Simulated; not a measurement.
# Be(0001) / 4.5 Å vacuum / Be(0001): how long must the leads be?

A convergence test of lead length for Be(0001) / 4.5 Å vacuum / Be(0001).

Method: plane-wave DFT, PBE, PAW files; density and current solved under bias between two reservoirs (Landauer), atoms on ideal sites.

### 1. The structure

The cell holds 20 atoms: 20 Be. Cell: a = 2.287 Å, b = 2.287 Å, c = 50.750 Å, α = 90.0°, β = 90.0°, γ = 120.0°. It derives from Be. Regions: left lead, 10 atoms (10 Be); right lead, 10 atoms (10 Be). Vacuum lies along c.

### 2. Leads of 16.1 Å

The density is solved on a 10×10 mesh with one point along the slab's normal, since vacuum closes the cell; the transmission takes a finer 22×22 mesh, because tunnelling weighs small parts of the zone. The current is taken at 300 K, and the energy step of 0.036 eV resolves that Fermi function; the density is filled with the wider smearing of 0.1 eV, which the coarser mesh needs. The outer part of each lead acts as a reservoir. Here each lead spans 16.1 Å between its outer planes; longer leads screen the junction better and cost more bands and plane waves.

l

The input, input.yaml:

```yaml
crystal:
  lattice:
    - [2.2866, 0.0, 0.0]
    - [-1.1433, 1.9802536883, 0.0]
    - [0.0, 0.0, 50.7497]
  atoms:
    - { symbol: Be, position: [0.3333333333, 0.6666666667, 0.1379318498] }
    - { symbol: Be, position: [0.6666666667, 0.3333333333, 0.1732355068] }
    - { symbol: Be, position: [0.3333333333, 0.6666666667, 0.2085391638] }
    - { symbol: Be, position: [0.6666666667, 0.3333333333, 0.2438428207] }
    - { symbol: Be, position: [0.3333333333, 0.6666666667, 0.2791464777] }
    - { symbol: Be, position: [0.6666666667, 0.3333333333, 0.3144501347] }
    - { symbol: Be, position: [0.3333333333, 0.6666666667, 0.3497537916] }
    - { symbol: Be, position: [0.6666666667, 0.3333333333, 0.3850574486] }
    - { symbol: Be, position: [0.3333333333, 0.6666666667, 0.4203611056] }
    - { symbol: Be, position: [0.6666666667, 0.3333333333, 0.4556647626] }
    - { symbol: Be, position: [0.6666666667, 0.3333333333, 0.5443352374] }
    - { symbol: Be, position: [0.3333333333, 0.6666666667, 0.5796388944] }
    - { symbol: Be, position: [0.6666666667, 0.3333333333, 0.6149425514] }
    - { symbol: Be, position: [0.3333333333, 0.6666666667, 0.6502462084] }
    - { symbol: Be, position: [0.6666666667, 0.3333333333, 0.6855498653] }
    - { symbol: Be, position: [0.3333333333, 0.6666666667, 0.7208535223] }
    - { symbol: Be, position: [0.6666666667, 0.3333333333, 0.7561571793] }
    - { symbol: Be, position: [0.3333333333, 0.6666666667, 0.7914608362] }
    - { symbol: Be, position: [0.6666666667, 0.3333333333, 0.8267644932] }
    - { symbol: Be, position: [0.3333333333, 0.6666666667, 0.8620681502] }
kpoints:
  mp_grid: { grid: [10, 10, 1] }
hamiltonian:
  xc: pbe
scf:
  occupations: { method: fermi_dirac, width: 0.1 }
  max_iter: 80
output:
  current_voltage:
    leads: [[4, 6], [14, 16]]
    bias: [0.5]
    kmesh: [22, 22]
    de: 0.036
    electrode_ends: [9, 10]
  write_potential: true
  write_density: true
  volumetric_format: npy
```

Launch:

```console
$ dft run input.yaml --threads 8 --pin off --max-ram 14336MiB --backend cpu --events-out ev --progress --plain --runs-dir out
```

Numbers of over 12 decimals in the logs are rounded to 6 here.

The program printed:

```text
Engine: dft, aarch64-unknown-linux-gnu
Pseudopotentials: kind: paw
Pseudopotential: Be, paw, valence charge 2, recommended cutoff 420 eV (normal), Be.paw
Functional definition: PBE
  parameter kappa = 0.804
  parameter beta = 0.066725
  exchange = pbe_x(kappa = kappa, mu = beta*pi^2/3)
  correlation = pbe_c(beta = beta)
Crystal: 20 atoms, lattice volume = 229.797 Å³
Basis set: ecut = 420 eV, 4453 PW (Γ)
Bands: 40, of which v1, the nominal top of the filled ones, is band 20 counted from 1 (19 counted from 0)
Symmetry: 12 space group operations
Space group: P-6m2 (ITA 187), of the structure as read, at distance tolerance 6.1e-5 Å
k-points: 14 of 100 (time reversal used)
Non-local potential: Be, projectors of the file, l = 0: 2, l = 1: 2, l = 2: 1
PAW form: soft (Blöchl's): semilocal exchange-correlation on the pseudo side does not see the compensation charge
PAW one-centre angular grid: Be, 110 points (default); XC on 64 Gauss nodes
Initial density: superposition of atomic densities (neutral atoms: chi_scale 0, normalization atom), corrected by the library's trained network
Initial wavefunctions: pseudopotential atomic-orbital guess
Functional: x = pbe(κ = 0.804, μ = 0.219515), c = pbe(β = 0.066725)
SCF iter   1: F=—  HF=-1853.111138 eV  |F-HF|=—  |Δ(HF+E_count)|=         —  Δρ=2.84e-3  dr2=6.52e-1  ethr=1.77e-3  ⟨swp⟩=10.4  Hψ=4420  notcnv=0  defer=79
preconditioner: auto → LDOS  [metal: Δε(μ)=0.135 eV  Ē_g=9.136 eV  σ=0.100 eV  W_gap=0.32  n_scr=32 (ndim 8)  ℏωp=15.5 eV  f_vac=0.206  D(μ)=4.40/eV (n_scr^D=30)  β→1.0]
SCF iter   2: F=—  HF=-1853.090913 eV  |F-HF|=—  |Δ(HF+E_count)|=   2.02e-2  Δρ=1.21e-3  dr2=1.00e-2  ethr=1.63e-3  ⟨swp⟩=1.6  Hψ=720  notcnv=0  defer=72
SCF iter   3: F=—  HF=-1853.090035 eV  |F-HF|=—  |Δ(HF+E_count)|=   8.78e-4  Δρ=5.01e-4  dr2=3.29e-3  ethr=2.50e-5  ⟨swp⟩=2.4  Hψ=776  notcnv=0  defer=84
SCF iter   4: F=—  HF=-1853.089515 eV  |F-HF|=—  |Δ(HF+E_count)|=   5.21e-4  Δρ=8.20e-5  dr2=6.65e-5  ethr=8.22e-6  ⟨swp⟩=2.4  Hψ=708  notcnv=0  defer=84
SCF iter   5: F=—  HF=-1853.089495 eV  |F-HF|=—  |Δ(HF+E_count)|=   1.99e-5  Δρ=1.75e-5  dr2=3.13e-6  ethr=1.66e-7  ⟨swp⟩=2.6  Hψ=812  notcnv=0  defer=84
SCF iter   6: F=—  HF=-1853.089495 eV  |F-HF|=—  |Δ(HF+E_count)|=   3.85e-7  Δρ=4.32e-6  dr2=2.32e-7  ethr=7.84e-9  ⟨swp⟩=2.4  Hψ=760  notcnv=0  defer=84
SCF iter   7: F=-1853.089495 eV  HF=-1853.089495 eV  |F-HF|=3.50e-9  |Δ(HF+E_count)|=   2.05e-8  Δρ=1.44e-6  dr2=1.22e-8  ethr=2.50e-10  ⟨swp⟩=15.6  Hψ=3116  notcnv=0
SCF 1 converged in 7 iterations: F = -1853.089495 eV  dr2 = 1.22e-8
  greatest PAW one-centre occupation: 0.365 electrons in one spin orbital (limit 2), on the Be atom at site 18 (counted from 0), in its partial waves of l = 0
bias +0 V, iteration  1: dr2 3.57e-2 eV, mean Fermi level 3.8322 eV
bias +0 V, iteration  2: dr2 4.34e-4 eV, mean Fermi level 3.8420 eV
bias +0 V, iteration  3: dr2 5.23e-5 eV, mean Fermi level 3.8405 eV
bias +0 V, iteration  4: dr2 7.07e-7 eV, mean Fermi level 3.8409 eV
bias +0 V, iteration  5: dr2 1.35e-7 eV, mean Fermi level 3.8409 eV
bias +0 V, iteration  6: dr2 1.28e-8 eV, mean Fermi level 3.8409 eV
bias +0.5 V, iteration  1: dr2 2.74e1 eV, mean Fermi level 3.8485 eV
bias +0.5 V, iteration  2: dr2 2.07e0 eV, mean Fermi level 3.8505 eV
bias +0.5 V, iteration  3: dr2 2.09e-2 eV, mean Fermi level 3.8382 eV
bias +0.5 V, iteration  4: dr2 9.17e-4 eV, mean Fermi level 3.8419 eV
bias +0.5 V, iteration  5: dr2 1.12e-4 eV, mean Fermi level 3.8417 eV
bias +0.5 V, iteration  6: dr2 1.27e-5 eV, mean Fermi level 3.8417 eV
bias +0.5 V, iteration  7: dr2 4.68e-7 eV, mean Fermi level 3.8416 eV
bias +0.5 V, iteration  8: dr2 2.60e-8 eV, mean Fermi level 3.8416 eV
transmission: 135 of 1300 steps passed
transmission: 260 of 1300 steps passed
[...]
transmission: 1300 of 1300 steps passed
WARN: The output density's exchange-correlation potential varies sharply where the density is thin. Do not read a vacuum level from v_tot or v_xc, or from such a field of the output density. On a cell that repeats whose density bears no net charge and no dipole along the vacuum's axis use v_es (v_loc + v_h of the components); under efield.dipole_correction with no amplitude use v_es + v_field, which holds any externa [...]
SCF converged after 7 iterations
Free energy (F): -1853.089495 eV
Harris-Foulkes:  -1853.089495 eV  (|F-HF|=3.50e-9)
Internal energy: -1852.945537 eV  (E = F + TS)
E sigma→0 (E₀):  -1853.017516 eV
Entropy (-TS):   -0.143958 eV (-7.198 meV/atom)
Fermi energy:    3.842079 eV
--- Per-component energies (eV) ---
  E_band       = -25.647144
  E_kinetic    = 404.784080
  E_local      = -12882.474582  (includes V_loc(G=0)·N_el)
  E_nonlocal   = 89.086545
  E_hartree    = 6399.411751
  E_xc         = -389.205887
  E_vxc        = -407.687511  (∫ρ·V_xc dr)
  E_paw        = -1191.007255  (= ΣΔE_a)
  E_vpaw       = -28.184327  (= ΣTr[D̂ρ^β])
  E_aug_tail   = -0.000014  (compensation charges beyond the density's cutoff)
  E_ewald      = 5716.459826
  E_smearing   = -0.143958  (= −TS)
  E_closure    = -0.000000  (closes the sum)
  Σ components = -1853.089495   (vs F -1853.089495, Δ=0.00e0)
--- Band table (eV; the first three rows and the last of 14) ---
  k-point 0: bands = [... 16 lower, -0.9992, -0.9768, 0.9351, 1.2522, 1.2643, 1.5615, 5.7569, 5.8371, ... 16 higher]
  k-point 1: bands = [... 16 lower, -0.6654, -0.6421, 1.2698, 1.5754, 1.5925, 1.8768, 5.8745, 5.9558, ... 16 higher]
  k-point 2: bands = [... 16 lower, 0.3132, 0.3394, 2.2455, 2.5113, 2.5620, 2.8059, 6.1524, 6.2392, ... 16 higher]
  k-point 13: bands = [... 16 lower, 3.5970, 3.5970, 3.8234, 3.8237, 3.9915, 3.9970, 4.0917, 4.0991, ... 16 higher]
--- Current–voltage curve ---
  leads      : [4, 6] from 7.00 to 23.12 and [14, 16] from 27.62 to 43.75 Å, reservoirs outside 17.12 and 33.62
  electrodes : end at 23.12 and 27.62 Å
  density    : 63 bands, filled at a thermal energy of 1.000e-1 eV; current at 300 K
  bias (V)   current (A)   every other point   every other energy   edges, levels   drop (V)   electrons moved   misfit (meV)   iterations
        +0      0.0000e0            0.0000e0             0.0000e0        0.0000e0     +0.000            0.00e0          282.9   6
      +0.5     4.2451e-8           4.1566e-8            4.2467e-8      4.1241e-12     +0.475           3.49e-3          292.2   8
  At 0 V the conductance is 1.4567e-7 S, 3.2171e12 S/m².
```

It took 23 s on 8 threads of Arm Neoverse V1, shared host; peak memory 0.92 GiB.

The column dr2 measures how far the density is from self-consistency, as an energy; F and HF (Harris–Foulkes) agree once it is small.

The run finished; it serves as a test, and its numbers are not taken as the result.

### 3. Leads of 23.3 Å

Here each lead spans 23.3 Å between its outer planes; longer leads screen the junction better and cost more bands and plane waves.

 

System of this step: Be(0001) / 4.5 Å vacuum / Be(0001). The cell holds 28 atoms: 28 Be. Cell: a = 2.287 Å, b = 2.287 Å, c = 65.083 Å, α = 90.0°, β = 90.0°, γ = 120.0°. It derives from Be. Regions: left lead, 14 atoms (14 Be); right lead, 14 atoms (14 Be). Vacuum lies along c.

The input, input.yaml:

```yaml
crystal:
  lattice:
    - [2.2866, 0.0, 0.0]
    - [-1.1433, 1.9802536883, 0.0]
    - [0.0, 0.0, 65.0829]
  atoms:
    - { symbol: Be, position: [0.3333333333, 0.6666666667, 0.1075551335] }
    - { symbol: Be, position: [0.6666666667, 0.3333333333, 0.13508387] }
    - { symbol: Be, position: [0.3333333333, 0.6666666667, 0.1626126064] }
    - { symbol: Be, position: [0.6666666667, 0.3333333333, 0.1901413428] }
    - { symbol: Be, position: [0.3333333333, 0.6666666667, 0.2176700792] }
    - { symbol: Be, position: [0.6666666667, 0.3333333333, 0.2451988157] }
    - { symbol: Be, position: [0.3333333333, 0.6666666667, 0.2727275521] }
    - { symbol: Be, position: [0.6666666667, 0.3333333333, 0.3002562885] }
    - { symbol: Be, position: [0.3333333333, 0.6666666667, 0.3277850249] }
    - { symbol: Be, position: [0.6666666667, 0.3333333333, 0.3553137614] }
    - { symbol: Be, position: [0.3333333333, 0.6666666667, 0.3828424978] }
    - { symbol: Be, position: [0.6666666667, 0.3333333333, 0.4103712342] }
    - { symbol: Be, position: [0.3333333333, 0.6666666667, 0.4378999707] }
    - { symbol: Be, position: [0.6666666667, 0.3333333333, 0.4654287071] }
    - { symbol: Be, position: [0.6666666667, 0.3333333333, 0.5345712929] }
    - { symbol: Be, position: [0.3333333333, 0.6666666667, 0.5621000293] }
    - { symbol: Be, position: [0.6666666667, 0.3333333333, 0.5896287658] }
    - { symbol: Be, position: [0.3333333333, 0.6666666667, 0.6171575022] }
    - { symbol: Be, position: [0.6666666667, 0.3333333333, 0.6446862386] }
    - { symbol: Be, position: [0.3333333333, 0.6666666667, 0.6722149751] }
    - { symbol: Be, position: [0.6666666667, 0.3333333333, 0.6997437115] }
    - { symbol: Be, position: [0.3333333333, 0.6666666667, 0.7272724479] }
    - { symbol: Be, position: [0.6666666667, 0.3333333333, 0.7548011843] }
    - { symbol: Be, position: [0.3333333333, 0.6666666667, 0.7823299208] }
    - { symbol: Be, position: [0.6666666667, 0.3333333333, 0.8098586572] }
    - { symbol: Be, position: [0.3333333333, 0.6666666667, 0.8373873936] }
    - { symbol: Be, position: [0.6666666667, 0.3333333333, 0.86491613] }
    - { symbol: Be, position: [0.3333333333, 0.6666666667, 0.8924448665] }
kpoints:
  mp_grid: { grid: [10, 10, 1] }
hamiltonian:
  xc: pbe
scf:
  occupations: { method: fermi_dirac, width: 0.1 }
  max_iter: 80
output:
  current_voltage:
    leads: [[6, 8], [20, 22]]
    bias: [0.5]
    kmesh: [22, 22]
    de: 0.036
    electrode_ends: [13, 14]
  write_potential: true
  write_density: true
  volumetric_format: npy
```

The program printed:

```text
[...]
Crystal: 28 atoms, lattice volume = 294.699 Å³
Basis set: ecut = 420 eV, 5725 PW (Γ)
Bands: 56, of which v1, the nominal top of the filled ones, is band 28 counted from 1 (27 counted from 0)
Symmetry: 12 space group operations
[...]
k-points: 14 of 100 (time reversal used)
[...]
SCF iter   1: F=—  HF=-2595.170566 eV  |F-HF|=—  |Δ(HF+E_count)|=         —  Δρ=3.14e-3  dr2=2.58e0  ethr=1.77e-3  ⟨swp⟩=9.6  Hψ=5610  notcnv=0  defer=140
[...]
SCF iter   7: F=-2595.123001 eV  HF=-2595.123001 eV  |F-HF|=3.75e-8  |Δ(HF+E_count)|=   2.63e-8  Δρ=1.47e-6  dr2=4.87e-8  ethr=1.79e-10  ⟨swp⟩=22.0  Hψ=5050  notcnv=0
SCF 1 converged in 7 iterations: F = -2595.123001 eV  dr2 = 4.87e-8
[...]
bias +0 V, iteration  1: dr2 2.20e-2 eV, mean Fermi level 4.6971 eV
bias +0 V, iteration  2: dr2 8.97e-4 eV, mean Fermi level 4.7004 eV
bias +0 V, iteration  3: dr2 3.91e-5 eV, mean Fermi level 4.7001 eV
bias +0 V, iteration  4: dr2 4.84e-7 eV, mean Fermi level 4.7002 eV
bias +0 V, iteration  5: dr2 1.98e-8 eV, mean Fermi level 4.7002 eV
bias +0.5 V, iteration  1: dr2 4.73e1 eV, mean Fermi level 4.7060 eV
bias +0.5 V, iteration  2: dr2 6.51e0 eV, mean Fermi level 4.7028 eV
bias +0.5 V, iteration  3: dr2 4.75e-2 eV, mean Fermi level 4.6985 eV
bias +0.5 V, iteration  4: dr2 1.54e-3 eV, mean Fermi level 4.7003 eV
bias +0.5 V, iteration  5: dr2 1.85e-4 eV, mean Fermi level 4.7005 eV
bias +0.5 V, iteration  6: dr2 9.32e-5 eV, mean Fermi level 4.7004 eV
bias +0.5 V, iteration  7: dr2 4.36e-6 eV, mean Fermi level 4.7003 eV
bias +0.5 V, iteration  8: dr2 1.60e-6 eV, mean Fermi level 4.7003 eV
bias +0.5 V, iteration  9: dr2 1.06e-8 eV, mean Fermi level 4.7003 eV
transmission: 160 of 1560 steps passed
transmission: 326 of 1560 steps passed
[...]
transmission: 1560 of 1560 steps passed
[...]
SCF converged after 7 iterations
Free energy (F): -2595.123001 eV
[...]
Internal energy: -2594.946363 eV  (E = F + TS)
E sigma→0 (E₀):  -2595.034682 eV
Entropy (-TS):   -0.176638 eV (-6.309 meV/atom)
Fermi energy:    4.698045 eV
[...]
--- Band table (eV; the first three rows and the last of 14) ---
  k-point 0: bands = [... 24 lower, 0.1735, 0.1854, 1.8123, 2.1192, 2.1197, 2.4250, 6.3100, 6.3410, ... 24 higher]
  k-point 1: bands = [... 24 lower, 0.5215, 0.5341, 2.1496, 2.4452, 2.4460, 2.7379, 6.4132, 6.4450, ... 24 higher]
  k-point 2: bands = [... 24 lower, 1.5463, 1.5618, 3.1411, 3.3990, 3.4026, 3.6507, 6.6429, 6.6788, ... 24 higher]
  k-point 13: bands = [... 24 lower, 4.4819, 4.4824, 4.5318, 4.5319, 4.6920, 4.6924, 4.8403, 4.8440, ... 24 higher]
--- Current–voltage curve ---
[...]
electrodes : end at 30.29 and 34.79 Å
  density    : 76 bands, filled at a thermal energy of 1.000e-1 eV; current at 300 K
[...]
At 0 V the conductance is 1.4227e-7 S, 3.1421e12 S/m².
```

It took 31 s on 8 threads; peak memory 1.2 GiB.

This step gave:

| Property | Result |
| --- | --- |
| free energy | -2595.1230 eV |
| energy at zero smearing | -2595.0347 eV |
| Fermi energy | 4.698 eV |
| conductance at 0 V | 3.14e12 S/m² |
| conductance at 0 V per cell | 0.001836 G₀ |
| current at 0.5 V | 4.08e-8 A |
| voltage drop at 0.5 V | 0.4841 V |
| cell area | 4.528 Å² |
| I/V at the lowest positive bias, per cell | 0.001054 G₀ |

Cell area 4.528 Å². Current through one cell, I against bias:

```tsv
bias (V)	current through one cell, I (nA)
0.000	0
0.500	40.8
```

Curves for up to five of the biases; the window between the two Fermi levels is ±V/2. Table of transmission per spin, zone mean by energy, zero at the mean Fermi level; read off at these points:

```tsv
energy (eV)	0 V	0.5 V
-0.540	-	0.00151
-0.504	-	0.00153
-0.468	-	0.00160
-0.432	-	0.00172
-0.396	-	0.00194
-0.360	-	0.00147
-0.324	-	0.00154
-0.288	0.00198	0.00161
-0.252	0.00214	0.00130
-0.216	0.00241	0.00134
-0.180	0.00294	0.00137
-0.144	0.00475	0.00139
-0.108	0.00199	0.00143
-0.072	0.00214	0.00134
-0.036	0.00201	8.2e-4
0.000	0.00166	8.4e-4
0.036	0.00174	8.6e-4
0.072	0.00185	8.7e-4
0.108	0.00198	8.8e-4
0.144	0.00217	8.8e-4
0.180	9.7e-4	8.4e-4
0.216	9.9e-4	8.6e-4
0.252	0.00102	8.7e-4
0.288	0.00105	0.00111
0.324	-	0.00111
0.360	-	0.00113
0.396	-	6.2e-4
0.432	-	6.7e-4
0.468	-	7.4e-4
0.504	-	5.2e-4
0.540	-	1.8e-4
```

Table of open channels of the leads at 0 V, zone mean by energy, zero at the Fermi level:

```tsv
energy (eV)	channels left	channels right
-0.288	0.248	0.248
-0.252	0.223	0.223
-0.216	0.223	0.223
-0.180	0.223	0.223
-0.144	0.223	0.223
-0.108	0.198	0.198
-0.072	0.198	0.198
-0.036	0.198	0.198
0.000	0.186	0.186
0.036	0.186	0.186
0.072	0.186	0.186
0.108	0.186	0.186
0.144	0.161	0.161
0.180	0.136	0.136
0.216	0.136	0.136
0.252	0.136	0.136
0.288	0.136	0.136
```

Table of Hartree potential energy less that at 0 V, planar mean, 0.5 V by z:

```tsv
z (Å)	Hartree potential energy less that at 0 V, planar mean, 0.5 V (eV)
0	0.00128
2	0.0908
4	0.180
6	0.247
8	0.250
10	0.250
12	0.250
14	0.248
16	0.247
18	0.245
20	0.243
22	0.242
24	0.242
26	0.240
28	0.240
30	0.223
32	0.0496
34	-0.177
36	-0.219
38	-0.232
40	-0.241
42	-0.242
44	-0.241
46	-0.240
48	-0.244
50	-0.248
52	-0.250
54	-0.249
56	-0.249
58	-0.248
60	-0.220
62	-0.136
64	-0.0471
```

The biased cycles converged, and the potential of a lead differs from one period to the next by at most 91 meV, more than the few hundredths of an eV wanted.

(Continued in part 2 of 2.)

[Logs are printed without paths, hosts, clocks, repeated set-up lines and the standing remarks that a program may print on its own settings, such as how far it seeks lower states.]

[Hosts, paths, dates, database ids (printed as entryN), source tags and the programs' standing remarks are cut or masked in the printed files.]
